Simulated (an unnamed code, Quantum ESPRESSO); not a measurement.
# Gate doping of 1T-CdF2, 1 layer, part 3 of 8

Aim: where the induced charge goes and how the bands change when 1T-CdF2, 1 layer is doped by a gate.

Quantum ESPRESSO 7.5; plane-wave DFT, PBE, GBRV ultrasoft pseudopotentials; geometry by the unnamed code with PAW datasets.

So far. Step 3 (Self-consistent run: neutral sheet, no gate): The run needed 16 iterations to bring the estimated error under 1e-07 Ry.

## 6. Band structure: neutral sheet, no gate

A bands run reads the converged density and follows the path given under K_POINTS.

The input, g0.bands.in:

```
&control
  prefix = 'g0.bands'
  outdir = './out'
  pseudo_dir = './pseudo'
  calculation = 'bands'
  tefield = .true.
  dipfield = .true.
/
&system
  ibrav = 0
  nat = 3
  ntyp = 2
  ecutwfc = 40
  ecutrho = 200
  occupations = 'smearing'
  smearing = 'fd'
  degauss = 0.004
  edir = 3
  emaxpos = 0.226352
  eopreg = 0.01
  eamp = 0.0
  nbnd = 19
/
&electrons
  conv_thr = 1e-07
  mixing_beta = 0.4
  electron_maxstep = 120
  mixing_mode = 'local-TF'
/
ATOMIC_SPECIES
  F   18.9984  f_pbe_v1.4.uspp.F.UPF
  Cd  112.4140  cd_pbe_v1.uspp.F.UPF
CELL_PARAMETERS angstrom
  3.54880963174863 0.00000000000000 0.00000000000000
  -1.77440481587431 3.07335929428921 0.00000000000000
  0.00000000000000 0.00000000000000 24.33380789530000
ATOMIC_POSITIONS crystal
  F   0.666666666667 0.333333333333 0.459002543664
  Cd  -0.000000000000 -0.000000000000 0.499999418800
  F   0.333333333333 0.666666666667 0.540998037536
K_POINTS crystal_b
4
  0.0000000000 0.0000000000 0.0000000000 14
  0.5000000000 0.0000000000 0.0000000000 14
  0.3333333333 0.3333333333 0.0000000000 14
  0.0000000000 0.0000000000 0.0000000000 1
```

On the command line:

```console
$ cp -r out/g0.save out/g0.bands.save
$ cp out/g0.xml out/g0.bands.xml
$ OMP_NUM_THREADS=1 mpirun -n 4 pw.x -nk 4 -in g0.bands.in > g0.bands.out
```

The program printed:

```text
[banner, memory and clock lines left out]
Program PWSCF v.7.5 starts

          URL

     Presently no symmetry can be used with electric field

     Atomic positions and unit cell read from directory:
     ./out/g0.bands.save/

     G-vector sticks info

     bravais-lattice index     =            0
     lattice parameter (alat)  =       6.7063  a.u.
     unit-cell volume          =    1791.0294 (a.u.)^3
     number of atoms/cell      =            3
     number of atomic types    =            2
     number of electrons       =        26.00
     number of Kohn-Sham states=           19
     kinetic-energy cutoff     =      40.0000  Ry
     charge density cutoff     =     200.0000  Ry
     Exchange-correlation= SLA  PW   PBE  PBE
                           (   1   4   3   4   0   0   0)

     celldm(1)=   6.706278  celldm(2)=   0.000000  celldm(3)=   0.000000
     celldm(4)=   0.000000  celldm(5)=   0.000000  celldm(6)=   0.000000

     crystal axes: (cart. coord. in units of alat)
               a(1) = (   1.000000   0.000000   0.000000 )
               a(2) = (  -0.500000   0.866025   0.000000 )
               a(3) = (   0.000000   0.000000   6.856893 )

     reciprocal axes: (cart. coord. in units 2 pi/alat)
               b(1) = (  1.000000  0.577350 -0.000000 )
               b(2) = (  0.000000  1.154701  0.000000 )
               b(3) = (  0.000000 -0.000000  0.145839 )

     PseudoPot. # 1 for F  read from file:
     ./pseudo/f_pbe_v1.4.uspp.F.UPF
     Pseudo is Ultrasoft, Zval =  7.0
     Generated by new atomic code, or converted to UPF format
     Using radial grid of  799 points,  4 beta functions with:
                l(1) =   0
                l(2) =   0
                l(3) =   1
                l(4) =   1
     Q(r) pseudized with  8 coefficients,  rinner =    0.950   0.950   0.950

     PseudoPot. # 2 for Cd read from file:
     ./pseudo/cd_pbe_v1.uspp.F.UPF
     Pseudo is Ultrasoft + core correction, Zval = 12.0
     Generated by new atomic code, or converted to UPF format
     Using radial grid of  889 points,  6 beta functions with:
                l(1) =   0
                l(2) =   0
                l(3) =   1
                l(4) =   1
                l(5) =   2
                l(6) =   2
     Q(r) pseudized with  6 coefficients,  rinner =    1.000   1.000   1.000
                                                       1.000   1.000

     atomic species   valence    mass     pseudopotential
     F                 7.00    18.99840     F ( 1.00)
     Cd               12.00   112.41400     Cd( 1.00)

     No symmetry found

   Cartesian axes

     site n.     atom                  positions (alat units)
         1        F      tau(   1) = (   0.5000000   0.2886751   3.1473313  )
         2        Cd     tau(   2) = (   0.0000000   0.0000000   3.4284425  )
         3        F      tau(   3) = (  -0.0000000   0.5773503   3.7095657  )

     number of k points=    43  Fermi-Dirac smearing, width (Ry)=  0.0040
                       cart. coord. in units 2pi/alat
        k(    1) = (   0.0000000   0.0000000   0.0000000), wk =   0.0465116
        k(    2) = (   0.0357143   0.0206197   0.0000000), wk =   0.0465116
        k(    3) = (   0.0714286   0.0412393   0.0000000), wk =   0.0465116
        k(    4) = (   0.1071429   0.0618590   0.0000000), wk =   0.0465116
        k(    5) = (   0.1428571   0.0824786   0.0000000), wk =   0.0465116
        k(    6) = (   0.1785714   0.1030983   0.0000000), wk =   0.0465116
        k(    7) = (   0.2142857   0.1237179   0.0000000), wk =   0.0465116
        k(    8) = (   0.2500000   0.1443376   0.0000000), wk =   0.0465116
        k(    9) = (   0.2857143   0.1649572   0.0000000), wk =   0.0465116
        k(   10) = (   0.3214286   0.1855769   0.0000000), wk =   0.0465116
        k(   11) = (   0.3571429   0.2061965   0.0000000), wk =   0.0465116
        k(   12) = (   0.3928571   0.2268162   0.0000000), wk =   0.0465116
        k(   13) = (   0.4285714   0.2474358   0.0000000), wk =   0.0465116
        k(   14) = (   0.4642857   0.2680555   0.0000000), wk =   0.0465116
        k(   15) = (   0.5000000   0.2886751   0.0000000), wk =   0.0465116
        k(   16) = (   0.4880952   0.3092948   0.0000000), wk =   0.0465116
        k(   17) = (   0.4761905   0.3299144   0.0000000), wk =   0.0465116
        k(   18) = (   0.4642857   0.3505341   0.0000000), wk =   0.0465116
        k(   19) = (   0.4523810   0.3711537   0.0000000), wk =   0.0465116
        k(   20) = (   0.4404762   0.3917734   0.0000000), wk =   0.0465116
        k(   21) = (   0.4285714   0.4123930   0.0000000), wk =   0.0465116
        k(   22) = (   0.4166667   0.4330127   0.0000000), wk =   0.0465116
        k(   23) = (   0.4047619   0.4536324   0.0000000), wk =   0.0465116
        k(   24) = (   0.3928571   0.4742520   0.0000000), wk =   0.0465116
        k(   25) = (   0.3809524   0.4948717   0.0000000), wk =   0.0465116
        k(   26) = (   0.3690476   0.5154913   0.0000000), wk =   0.0465116
        k(   27) = (   0.3571429   0.5361110   0.0000000), wk =   0.0465116
        k(   28) = (   0.3452381   0.5567306   0.0000000), wk =   0.0465116
        k(   29) = (   0.3333333   0.5773503   0.0000000), wk =   0.0465116
        k(   30) = (   0.3095238   0.5361110   0.0000000), wk =   0.0465116
        k(   31) = (   0.2857143   0.4948717   0.0000000), wk =   0.0465116
        k(   32) = (   0.2619048   0.4536324   0.0000000), wk =   0.0465116
        k(   33) = (   0.2380952   0.4123930   0.0000000), wk =   0.0465116
        k(   34) = (   0.2142857   0.3711537   0.0000000), wk =   0.0465116
        k(   35) = (   0.1904762   0.3299144   0.0000000), wk =   0.0465116
        k(   36) = (   0.1666667   0.2886751   0.0000000), wk =   0.0465116
        k(   37) = (   0.1428571   0.2474358   0.0000000), wk =   0.0465116
        k(   38) = (   0.1190476   0.2061965   0.0000000), wk =   0.0465116
        k(   39) = (   0.0952381   0.1649572   0.0000000), wk =   0.0465116
        k(   40) = (   0.0714286   0.1237179   0.0000000), wk =   0.0465116
        k(   41) = (   0.0476190   0.0824786   0.0000000), wk =   0.0465116
        k(   42) = (   0.0238095   0.0412393   0.0000000), wk =   0.0465116
        k(   43) = (   0.0000000   0.0000000   0.0000000), wk =   0.0465116

     Dense  grid:    85215 G-vectors     FFT dimensions: (  32,  32, 216)

     Smooth grid:    61415 G-vectors     FFT dimensions: (  27,  27, 192)

     Check: negative core charge=   -0.000001

     The potential is recalculated from file :
     ./out/g0.bands.save/charge-density

     negative rho (up, down):  2.248E-02 0.000E+00

     Adding external electric field

[...]
k = 0.3571 0.2062 0.0000 (  7660 PWs)   bands (ev):

   -26.7997 -26.6262 -11.9078 -11.8681 -11.4060 -11.3303 -11.1901  -9.2582
    -8.6889  -8.4990  -7.7126  -7.1864  -6.8381  -0.4089   2.3794   3.3385
     3.6386   3.8530   4.1224

          k = 0.3929 0.2268 0.0000 (  7658 PWs)   bands (ev):

   -26.7747 -26.6409 -11.8934 -11.8875 -11.3464 -11.2698 -11.1498  -9.2895
    -8.8528  -8.5804  -7.7612  -7.1530  -6.8290  -0.0650   2.6064   3.3581
     3.9445   4.2567   4.3694

          k = 0.4286 0.2474 0.0000 (  7652 PWs)   bands (ev):

   -26.7521 -26.6557 -11.9080 -11.8852 -11.3155 -11.1944 -11.1134  -9.3074
    -8.9900  -8.6459  -7.7981  -7.1273  -6.8212   0.2370   2.6429   3.3927
     4.3663   4.6674   4.7659

          k = 0.4643 0.2681 0.0000 (  7676 PWs)   bands (ev):

   -26.7339 -26.6691 -11.9227 -11.8813 -11.2989 -11.1372 -11.0880  -9.3152
    -9.0834  -8.6885  -7.8212  -7.1112  -6.8160   0.4578   2.5363   3.5501
     4.7915   5.0059   5.2228

          k = 0.5000 0.2887 0.0000 (  7674 PWs)   bands (ev):

   -26.7257 -26.6756 -11.9279 -11.8801 -11.2935 -11.1160 -11.0788  -9.3169
    -9.1170  -8.7034  -7.8291  -7.1057  -6.8142   0.5420   2.4777   3.6344
     4.9231   5.3780   5.4506

          k = 0.4881 0.3093 0.0000 (  7676 PWs)   bands (ev):

   -26.7256 -26.6756 -11.9247 -11.8785 -11.2943 -11.1172 -11.0813  -9.3243
    -9.1122  -8.6987  -7.8312  -7.1055  -6.8184   0.5462   2.4896   3.6380
     4.9289   5.3843   5.4573

          k = 0.4762 0.3299 0.0000 (  7680 PWs)   bands (ev):

   -26.7251 -26.6755 -11.9151 -11.8737 -11.2966 -11.1208 -11.0883  -9.3455
    -9.0978  -8.6857  -7.8375  -7.1050  -6.8307   0.5586   2.5249   3.6488
     4.9461   5.4031   5.4772

          k = 0.4643 0.3505 0.0000 (  7672 PWs)   bands (ev):

   -26.7243 -26.6755 -11.8992 -11.8657 -11.3005 -11.1265 -11.0996  -9.3777
    -9.0744  -8.6668  -7.8486  -7.1040  -6.8502   0.5789   2.5831   3.6667
     4.9743   5.4344   5.5105

          k = 0.4524 0.3712 0.0000 (  7670 PWs)   bands (ev):

   -26.7231 -26.6754 -11.8777 -11.8548 -11.3062 -11.1341 -11.1146  -9.4178
    -9.0425  -8.6448  -7.8652  -7.1026  -6.8752   0.6065   2.6630   3.6914
     5.0127   5.4781   5.5570

          k = 0.4405 0.3918 0.0000 (  7656 PWs)   bands (ev):

   -26.7216 -26.6754 -11.8511 -11.8412 -11.3135 -11.1433 -11.1326  -9.4624
    -9.0030  -8.6222  -7.8880  -7.1009  -6.9038   0.6405   2.7634   3.7227
     5.0598   5.5339   5.6168

          k = 0.4286 0.4124 0.0000 (  7658 PWs)   bands (ev):

   -26.7198 -26.6755 -11.8251 -11.8203 -11.3224 -11.1538 -11.1527  -9.5089
    -8.9569  -8.6010  -7.9179  -7.0987  -6.9338   0.6798   2.8825   3.7601
     5.1123   5.6014   5.6898

          k = 0.4167 0.4330 0.0000 (  7668 PWs)   bands (ev):

   -26.7176 -26.6759 -11.8070 -11.7867 -11.3322 -11.1740 -11.1651  -9.5550
    -8.9053  -8.5826  -7.9556  -7.0961  -6.9631   0.7230   3.0185   3.8030
     5.1629   5.6792   5.7760

          k = 0.4048 0.4536 0.0000 (  7672 PWs)   bands (ev):

   -26.7151 -26.6766 -11.7874 -11.7521 -11.3419 -11.1957 -11.1772  -9.5987
    -8.8494  -8.5677  -8.0009  -7.0932  -6.9898   0.7687   3.1692   3.8503
     5.1945   5.7624   5.8751

          k = 0.3929 0.4743 0.0000 (  7664 PWs)   bands (ev):

   -26.7122 -26.6776 -11.7669 -11.7190 -11.3497 -11.2170 -11.1900  -9.6386
    -8.7904  -8.5568  -8.0532  -7.0899  -7.0126   0.8149   3.3326   3.9007
     5.1719   5.8242   5.9542

          k = 0.3810 0.4949 0.0000 (  7664 PWs)   bands (ev):

   -26.7089 -26.6792 -11.7460 -11.6908 -11.3529 -11.2370 -11.2034  -9.6732
    -8.7299  -8.5497  -8.1107  -7.0862  -7.0311   0.8596   3.5064   3.9522
     5.0627   5.8553   6.0322

          k = 0.3690 0.5155 0.0000 (  7665 PWs)   bands (ev):

   -26.7053 -26.6813 -11.7256 -11.6710 -11.3487 -11.2553 -11.2177  -9.7014
    -8.6701  -8.5463  -8.1703  -7.0823  -7.0454   0.9001   3.6880   4.0019
     4.8848   5.9292   6.1510

          k = 0.3571 0.5361 0.0000 (  7667 PWs)   bands (ev):

   -26.7013 -26.6842 -11.7064 -11.6621 -11.3354 -11.2712 -11.2327  -9.7223
    -8.6145  -8.5458  -8.2271  -7.0781  -7.0559   0.9336   3.8746   4.0462
     4.6778   6.0451   6.2839

          k = 0.3452 0.5567 0.0000 (  7647 PWs)   bands (ev):

   -26.6969 -26.6877 -11.6891 -11.6640 -11.3148 -11.2847 -11.2477  -9.7351
    -8.5705  -8.5477  -8.2719  -7.0736  -7.0634   0.9566   4.0477   4.0954
     4.4672   6.1881   6.4194

          k = 0.3333 0.5774 0.0000 (  7653 PWs)   bands (ev):

   -26.6925 -26.6919 -11.6744 -11.6743 -11.2960 -11.2959 -11.2571  -9.7395
    -8.5508  -8.5508  -8.2900  -7.0690  -7.0688   0.9652   4.0799   4.2671
     4.2673   6.3438   6.3443

          k = 0.3095 0.5361 0.0000 (  7657 PWs)   bands (ev):

   -26.7039 -26.6817 -11.7087 -11.6528 -11.3190 -11.3139 -11.2177  -9.7222
    -8.5933  -8.5561  -8.2296  -7.0774  -7.0588   0.9222   3.9339   4.0066
     4.6539   5.9731   6.0006

          k = 0.2857 0.4949 0.0000 (  7667 PWs)   bands (ev):

   -26.7197 -26.6699 -11.7484 -11.6412 -11.3660 -11.3330 -11.1745  -9.6728
    -8.6564  -8.5515  -8.1172  -7.0879  -7.0476   0.7751   3.7249   3.7775
     5.0390   5.3373   5.5641

          k = 0.2619 0.4536 0.0000 (  7637 PWs)   bands (ev):

   -26.7397 -26.6568 -11.7859 -11.6378 -11.4178 -11.3608 -11.1542  -9.5991
    -8.6840  -8.5267  -7.9989  -7.1048  -7.0348   0.5169   3.4295   3.6466
     4.7464   5.0290   5.1489

          k = 0.2381 0.4124 0.0000 (  7627 PWs)   bands (ev):

   -26.7635 -26.6429 -11.8203 -11.6448 -11.4697 -11.3969 -11.1584  -9.5112
    -8.6632  -8.4751  -7.8850  -7.1307  -7.0197   0.1696   3.0270   3.6412
     4.2247   4.5065   4.6707

          k = 0.2143 0.3712 0.0000 (  7619 PWs)   bands (ev):

   -26.7907 -26.6283 -11.8552 -11.6729 -11.5171 -11.4274 -11.1823  -9.4160
    -8.5965  -8.3967  -7.7776  -7.1656  -7.0015  -0.2330   2.6144   3.5041
     3.8334   4.0135   4.3821

          k = 0.1905 0.3299 0.0000 (  7633 PWs)   bands (ev):

   -26.8203 -26.6135 -11.8956 -11.7319 -11.5574 -11.4359 -11.2167  -9.3144
    -8.4959  -8.2994  -7.6766  -7.2067  -6.9797  -0.6617   2.2155   3.1421
     3.5019   3.5638   4.3434

          k = 0.1667 0.2887 0.0000 (  7655 PWs)   bands (ev):

   -26.8511 -26.5988 -11.9440 -11.8144 -11.5927 -11.4221 -11.2504  -9.2035
    -8.3782  -8.1960  -7.5835  -7.2457  -6.9537  -1.0946   1.8422   2.7643
     3.1568   3.1617   4.1711

          k = 0.1429 0.2474 0.0000 (  7637 PWs)   bands (ev):

   -26.8819 -26.5847 -11.9988 -11.9056 -11.6292 -11.3949 -11.2733  -9.0800
    -8.2615  -8.0997  -7.5135  -7.2587  -6.9240  -1.5152   1.5014   2.4258
     2.8096   2.8392   3.8197

          k = 0.1190 0.2062 0.0000 (  7647 PWs)   bands (ev):

   -26.9111 -26.5718 -12.0559 -11.9943 -11.6703 -11.3614 -11.2812  -8.9431
    -8.1610  -8.0213  -7.4993  -7.2066  -6.8921  -1.9091   1.1979   2.1360
     2.5087   2.5640   3.5156

          k = 0.0952 0.1650 0.0000 (  7641 PWs)   bands (ev):

   -26.9373 -26.5604 -12.1104 -12.0733 -11.7136 -11.3267 -11.2772  -8.7958
    -8.0846  -7.9681  -7.5284  -7.1019  -6.8605  -2.2619   0.9366   1.8975
     2.2604   2.3363   3.2625

          k = 0.0714 0.1237 0.0000 (  7645 PWs)   bands (ev):

   -26.9593 -26.5511 -12.1578 -12.1383 -11.7534 -11.2950 -11.2675  -8.6457
    -8.0325  -7.9432  -7.5669  -6.9858  -6.8325  -2.5591   0.7230   1.7114
     2.0658   2.1579   3.0629

          k = 0.0476 0.0825 0.0000 (  7669 PWs)   bands (ev):

   -26.9758 -26.5441 -12.1945 -12.1863 -11.7849 -11.2696 -11.2574  -8.5056
    -8.0006  -7.9456  -7.6000  -6.8849  -6.8108  -2.7856   0.5635   1.5783
     1.9260   2.0300   2.9189

          k = 0.0238 0.0412 0.0000 (  7679 PWs)   bands (ev):

   -26.9861 -26.5398 -12.2177 -12.2158 -11.8049 -11.2532 -11.2501  -8.3969
    -7.9840  -7.9656  -7.6216  -6.8169  -6.7974  -2.9281   0.4645   1.4983
     1.8417   1.9531   2.8319

          k = 0.0000 0.0000 0.0000 (  7665 PWs)   bands (ev):

   -26.9896 -26.5384 -12.2256 -12.2256 -11.8117 -11.2475 -11.2475  -8.3528
    -7.9789  -7.9789  -7.6289  -6.7929  -6.7929  -2.9768   0.4309   1.4716
     1.8136   1.9274   2.8028

     XML data file, pseudopotentials, collected wavefunctions

[key lines of the parts left out:]
Dipole field          0.0000 Ry au,
```

Hardware: 4 MPI ranks of Arm Neoverse V2, shared host.

Band numbers count within the set of bands kept for display. Electronic bands along the path, in eV, zero at the highest filled level of the SCF mesh; v1 is the highest filled band, c1 the lowest empty one:

```tsv
point	v4	v3	v2	v1	c1
Γ	-1.19	-0.84	0.00	0.00	3.82
halfway	-1.41	-0.73	-0.49	-0.06	5.30
M	-1.91	-1.04	-0.31	-0.02	7.34
halfway	-1.79	-1.16	-0.30	-0.17	7.52
K	-1.76	-1.50	-0.28	-0.28	7.76
halfway	-1.40	-0.79	-0.45	-0.16	5.70
Γ	-1.19	-0.84	0.00	0.00	3.82
```

Along this path the valence top lies at Γ and the conduction bottom at Γ. The valence levels at Γ and M lie only 0.02 eV apart, so strain, functional or spin-orbit coupling can change their order.

(Continued in part 4 of 8.)

[Logs are printed without paths, hosts, clocks, repeated set-up lines and the standing remarks that a program may print on its own settings, such as how far it seeks lower states.]

[Hosts, paths, dates, database ids (printed as entryN), source tags and the programs' standing remarks are cut or masked in the printed files.]

[Maps of the electrostatic potential energy from the unnamed code leave out the sawtooth potential of an applied field or a dipole correction, so their vacuum need not be flat; planar profiles and work functions include it.]
